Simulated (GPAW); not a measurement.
## Na chain with one Pt atom in line: current against bias, fitted and tested on a withheld row

System: Na chain with one Pt atom in line, 14 Na and 1 Pt in the cell. Cell as run: a = 9.000, b = 9.000, c = 48.357 Å, angles 90.0, 90.0, 90.0°, 15 atoms. From the study “Ballistic transport through a Na chain with one Pt atom in line, from relaxation to T(E)”.

Method: GPAW LCAO, PAW setups; relaxation of the junction within the symmetry of its start, lead ends held; GPAW LCAO, PAW setups; Landauer transmission from Green's functions with principal layers (ASE), zero bias (GPAW 26.7.0). Settings shared by all rows: DZP basis, PBE, grid spacing 0.2 Å, smearing width 0.1 eV, energies (-2, 2, 0.025) eV, broadening 0.0001 eV, 1×1×2 SCF mesh, 9 k-points along the leads, period 13.2 Å, temperature 300 K. The leads kept an estimated spacing and the cell its length, so the junction may be under some tension or compression. The geometry comes from the orbital basis, which tends to overbind, and kept the symmetry of the start, so a structure of lower symmetry may lie lower. The run had no spin polarisation, so a magnetic state, which chains and small molecules with open shells often have, wasn't tested. Spin-orbit coupling is left out, which matters for the heavy atoms here. The currents use the zero-bias T(E) throughout, which holds only while the bias is small against the distance to the nearest feature.

Current through one cell, from the zero-bias transmission. not self-consistent under bias; the bias window is split evenly.

Computed values, one withheld:

| bias (V) | current (μA) |
| --- | --- |
| 0.1 | 2.35 |
| 0.2 | 4.68 |
| 0.5 | 11.36 |
| 1 | ? |
| 1.5 | 29.39 |
| 2 | 37.99 |

Fit the rows given and predict the current at bias = 1 V.

**Law.** With a transmission fixed at zero bias and a window split evenly, the current is odd in the bias: the first term is the conductance and the next ones follow the change of the transmission across the window. In symbols, I = c1 V + c3 V³ + c5 V⁵, with current in μA.

**Fit.** Least squares on 5 rows gives c1 = 23.3398, c3 = -2.4103 and c5 = 0.33105.

| bias (V) | computed | fit | computed − fit |
| --- | --- | --- | --- |
| 0.1 | 2.35 | 2.332 | 0.018 |
| 0.2 | 4.68 | 4.649 | 0.031 |
| 0.5 | 11.36 | 11.379 | -0.019 |
| 1.5 | 29.39 | 29.389 | 0.001 |
| 2 | 37.99 | 37.991 | -0.001 |

In this fit the linear term is a conductance of 0.301 G₀ (G₀ = 77.48 μS).

**Prediction.** At bias = 1 V the law predicts 21.261 μA. The computed value is 20.67 μA, 0.591 below the prediction (2.8 % of it). The row lies between fitted rows, so this is an interpolation. The miss is 32 times the rms residual of the fit, 0.018.

So the prediction fails: the law follows the fitted rows but not this one.

Run time: 2 min on 1 thread of Arm Neoverse V1, shared host (GPAW, transmission, PBE, LCAO, Na14Pt, 15 atoms, k-mesh 1×1×2, basis dzp, transverse mesh 1×1).

[Hosts, paths, dates, database ids (printed as entryN), source tags and the programs' standing remarks are cut or masked in the printed files.]
